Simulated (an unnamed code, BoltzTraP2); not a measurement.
# Ag3SF (invented, antiperovskite type): band edges, effective masses and transport

Wanted: the gap, valleys, effective masses and constant-relaxation-time transport of Ag3SF (invented, antiperovskite type).

Calculated with the unnamed code; DFT PBEsol, scalar-relativistic, plane waves, PAW.

### Step 1. The starting structure

Symmetry: Pm-3m, No. 221, cubic system. The conventional cell has a = 5.980 Å, b = 5.980 Å, c = 5.980 Å, α = 90.00°, β = 90.00°, γ = 90.00°. Nearest to F lie 12 Ag at 4.23 Å. Nearest to S lie 6 Ag at 2.99 Å. Nearest to Ag lie 2 S at 2.99 Å. Farther neighbours and most contacts between anions are not listed.

As a file:

```cif
data_structure
_symmetry_space_group_name_H-M 'Pm-3m'
_symmetry_Int_Tables_number 221
_cell_length_a 5.9800
_cell_length_b 5.9800
_cell_length_c 5.9800
_cell_angle_alpha 90.000
_cell_angle_beta 90.000
_cell_angle_gamma 90.000
_cell_volume 213.85
loop_
_atom_site_label
_atom_site_type_symbol
_atom_site_symmetry_multiplicity
_atom_site_Wyckoff_symbol
_atom_site_fract_x
_atom_site_fract_y
_atom_site_fract_z
_atom_site_occupancy
F1 F 1 a 0.00000 0.00000 0.00000 1
S1 S 1 b 0.50000 0.50000 0.50000 1
Ag1 Ag 3 c 0.50000 0.50000 0.00000 1
```

### Step 2. A first look on a coarse mesh

A coarse mesh with broad smearing shows cheaply whether there is a gap and how far the cell is from rest. The later settings follow from it.

The input, input.yaml:

```yaml
crystal:
  lattice:
    - [5.98, 0.0, 0.0]
    - [0.0, 5.98, 0.0]
    - [0.0, 0.0, 5.98]
  atoms:
    - { symbol: F, position: [0.0, 0.0, 0.0] }
    - { symbol: S, position: [0.5, 0.5, 0.5] }
    - { symbol: Ag, position: [0.5, 0.5, 0.0] }
    - { symbol: Ag, position: [0.5, 0.0, 0.5] }
    - { symbol: Ag, position: [0.0, 0.5, 0.5] }
kpoints:
  mp_grid: { grid: [4, 4, 4] }
hamiltonian:
  xc: pbesol
scf:
  occupations: { method: gaussian, width: 0.1 }
output:
  forces: true
  stress: true
  eigenvalues: true
```

Started as:

```
$ dft run input.yaml --threads 4 --pin off --max-ram 9216MiB --backend cpu --events-out ev --progress --plain --runs-dir out
```

Numbers of over 12 decimals in the logs are rounded to 6 here.

What it wrote:

```text
Engine: dft, x86_64-unknown-linux-gnu
Pseudopotentials: kind: paw
Pseudopotential: F, paw, valence charge 7, recommended cutoff 420 eV (normal), F.paw
Pseudopotential: S, paw, valence charge 6, recommended cutoff 420 eV (normal), S.paw
Pseudopotential: Ag, paw, valence charge 19, recommended cutoff 420 eV (normal), Ag.paw
Functional definition: PBEsol
  exchange = pbesol_x
  correlation = pbesol_c
Crystal: 5 atoms, lattice volume = 213.847 Å³
Basis set: ecut = 420 eV, 4139 PW (Γ), exchange–correlation on 80×80×80 points (8 copies of the dense FFT grid, shifted against one another)
Bands: 42, of which v1, the nominal top of the filled ones, is band 35 counted from 1 (34 counted from 0)
Symmetry: 48 space group operations
Space group: Pm-3m (ITA 221), of the structure as read, at distance tolerance 6.0e-5 Å
k-points: 10 of 64
Non-local potential: F, projectors of the file, l = 0: 2, l = 1: 2, l = 2: 1
Non-local potential: S, projectors of the file, l = 0: 2, l = 1: 2, l = 2: 2
Non-local potential: Ag, projectors of the file, l = 0: 3, l = 1: 2, l = 2: 2, l = 3: 1
PAW form: soft (Blöchl's): semilocal exchange-correlation on the pseudo side does not see the compensation charge
PAW frozen core: F, regenerated for the run's functional, and the local potential with it (the file was generated under x = pbe(κ = 0.804, μ = 0.219515), c = pbe(β = 0.066725))
PAW frozen core: S, regenerated for the run's functional, and the local potential with it (the file was generated under x = pbe(κ = 0.804, μ = 0.219515), c = pbe(β = 0.066725))
PAW frozen core: Ag, regenerated for the run's functional, and the local potential with it (the file was generated under x = pbe(κ = 0.804, μ = 0.219515), c = pbe(β = 0.066725))
PAW one-centre angular grid: F, 110 points (default); XC on 64 Gauss nodes
PAW one-centre angular grid: S, 110 points (default); XC on 64 Gauss nodes
PAW one-centre angular grid: Ag, 590 points (default); XC on 64 Gauss nodes
Initial density: superposition of atomic densities (neutral atoms: chi_scale 0, normalization atom), corrected by the library's trained network
Initial wavefunctions: pseudopotential atomic-orbital guess
Functional: x = pbesol(κ = 0.804, μ = 0.123457), c = pbesol(β = 0.046)
SCF iter   1: F=—  HF=-24245.193450 eV  |F-HF|=—  |Δ(HF+E_count)|=         —  Δρ=5.96e-3  dr2=7.71e-2  ethr=1.77e-3  ⟨swp⟩=7.0  Hψ=1559  notcnv=0
preconditioner: auto → Resta (q_TF=auto, 2.265 Å⁻¹)  ε∞=6.9  [insulator: Δε(μ)=0.389 eV  Ē_g=7.064 eV  σ=0.100 eV  W_gap=0.99  n_scr=32 (ndim 8)  ℏωp=17.2 eV  f_vac=0.379  D(μ)=1.23/eV (n_scr^D=0)  ε∞_Penn≈6.9]
SCF iter   2: F=—  HF=-24245.192295 eV  |F-HF|=—  |Δ(HF+E_count)|=   1.16e-3  Δρ=5.27e-3  dr2=7.13e-2  ethr=1.10e-4  ⟨swp⟩=2.0  Hψ=769  notcnv=0  defer=1
SCF iter   3: F=—  HF=-24245.186019 eV  |F-HF|=—  |Δ(HF+E_count)|=   6.28e-3  Δρ=2.00e-3  dr2=7.10e-3  ethr=1.02e-4  ⟨swp⟩=2.0  Hψ=637  notcnv=0
automatic band count: iteration 3 solves 41 bands in place of 42: the levels show a gap, and the empty bands left out lie too high to hold charge; the band table lists the bands solved (type scf.n_extra_bands for more)
SCF iter   4: F=—  HF=-24245.187043 eV  |F-HF|=—  |Δ(HF+E_count)|=   1.02e-3  Δρ=5.58e-4  dr2=1.04e-3  ethr=1.01e-5  ⟨swp⟩=2.0  Hψ=561  notcnv=0  defer=7
SCF iter   5: F=—  HF=-24245.189023 eV  |F-HF|=—  |Δ(HF+E_count)|=   1.98e-3  Δρ=2.87e-4  dr2=2.07e-4  ethr=1.48e-6  ⟨swp⟩=2.0  Hψ=625  notcnv=0  defer=3
automatic band count: iteration 5 solves 40 bands in place of 41: the levels show a gap, and the empty bands left out lie too high to hold charge; the band table lists the bands solved (type scf.n_extra_bands for more)
SCF iter   6: F=—  HF=-24245.189176 eV  |F-HF|=—  |Δ(HF+E_count)|=   1.54e-4  Δρ=8.61e-5  dr2=2.07e-5  ethr=2.96e-7  ⟨swp⟩=2.0  Hψ=625  notcnv=0  defer=3
SCF iter   7: F=—  HF=-24245.189316 eV  |F-HF|=—  |Δ(HF+E_count)|=   1.39e-4  Δρ=4.31e-5  dr2=6.62e-6  ethr=2.95e-8  ⟨swp⟩=2.0  Hψ=625  notcnv=0  defer=3
SCF iter   8: F=—  HF=-24245.189318 eV  |F-HF|=—  |Δ(HF+E_count)|=   2.53e-6  Δρ=7.46e-6  dr2=2.99e-7  ethr=9.46e-9  ⟨swp⟩=2.0  Hψ=494  notcnv=0  defer=3
SCF iter   9: F=-24245.189319 eV  HF=-24245.189319 eV  |F-HF|=2.82e-8  |Δ(HF+E_count)|=   4.64e-7  Δρ=4.44e-6  dr2=6.14e-8  ethr=1.43e-10  ⟨swp⟩=7.7  Hψ=1597  notcnv=0
SCF 1 converged in 9 iterations: F = -24245.189319 eV  dr2 = 6.14e-8
  greatest PAW one-centre occupation: 1.001 electrons in one spin orbital (limit 2), on the Ag atom at site 3 (counted from 0), in its partial waves of l = 0
SCF converged after 9 iterations
Free energy (F): -24245.189319 eV
Harris-Foulkes:  -24245.189319 eV  (|F-HF|=2.82e-8)
Internal energy: -24245.183173 eV  (E = F + TS)
E sigma→0 (E₀):  -24245.186246 eV
Entropy (-TS):   -0.006145 eV (-1.229 meV/atom)
Fermi energy:    1.012371 eV
--- Per-component energies (eV) ---
  E_band       = -1599.392292
  E_kinetic    = 1881.873575
  E_local      = -12868.882095  (includes V_loc(G=0)·N_el)
  E_nonlocal   = 363.442182
  E_hartree    = 5607.483087
  E_xc         = -708.470716
  E_vxc        = -868.166549  (∫ρ·V_xc dr)
  E_paw        = -12292.849567  (= ΣΔE_a)
  E_vpaw       = -1322.618826  (= ΣTr[D̂ρ^β])
  E_aug_tail   = 0.002869  (compensation charges beyond the density's cutoff)
  E_ewald      = -6228.855118
  E_core_change = 1.072609  (= ΣΔE_core)
  E_smearing   = -0.006145  (= −TS)
  E_closure    = 0.000000  (closes the sum)
  Σ components = -24245.189319   (vs F -24245.189319, Δ=0.00e0)
--- Forces (eV/Å), atoms counted from 1 ---
  atom   1  F     -0.00000000     0.00000000    -0.00000000
  atom   2  S      0.00000000    -0.00000000    -0.00000000
  atom   3  Ag     0.00000000    -0.00000000     0.00000000
  atom   4  Ag     0.00000000    -0.00000000    -0.00000000
  atom   5  Ag     0.00000000     0.00000000     0.00000000
  max |Σ_I F_I| component: 6.89e-28 eV/Å
--- Stress (GPa, compression-positive) ---
       -6.472590       0.000000      -0.000000
       -0.000000      -6.472590       0.000000
        0.000000       0.000000      -6.472590
  P = ⅓ Tr σ = -6.4726 GPa (-64.726 kbar)
--- Band table (eV; the first three rows and the last of 10) ---
  k-point 0: bands = [... 31 lower, -0.8620, 0.7207, 0.8352, 0.8352, 0.8352, 2.6579, 2.6579, 6.3951, ... 1 higher]
  k-point 1: bands = [... 31 lower, -0.7188, 0.6616, 0.8388, 0.8388, 1.2946, 2.7084, 3.0561, 6.2129, ... 1 higher]
  k-point 2: bands = [... 31 lower, -0.5938, 0.6044, 0.8419, 0.8419, 1.5901, 2.7634, 3.5956, 6.3372, ... 1 higher]
  k-point 9: bands = [... 31 lower, -0.2679, 0.7835, 0.7835, 0.7835, 4.1188, 4.1188, 4.1188, 4.4484, ... 1 higher]
```

Wall time 1.4 s (4 threads of Intel Xeon Platinum 8259CL at 2.50GHz (Skylake/Cascade Lake), shared host); peak memory 0.59 GiB; 4.9 s of CPU time.

Reading the cycles: dr2 is the Hartree energy of the density residual (eV), the measure of convergence; HF is the Harris–Foulkes estimate of the energy, which meets the free energy F at convergence.

Numbers from this step:

```
free energy                  : -24245.1893 eV
energy at zero smearing      : -24245.1862 eV
smearing term TS             : 0.006145 eV
pressure                     : -6.473 GPa
energy per atom              : -4849.0372 eV
volume per atom              : 42.77 Å³
gap on the ground-state mesh : 0 eV
```

The cell starts stretched (-6.5 GPa), and the mesh shows no gap.

[end of part 1 of 3]

[Launcher and loader lines and one remark on files are left out of these logs.]

[Logs are printed without paths, hosts, clocks, repeated set-up lines and the standing remarks that a program may print on its own settings, such as how far it seeks lower states.]

[Hosts, paths, dates, database ids (printed as entryN), source tags and the programs' standing remarks are cut or masked in the printed files.]
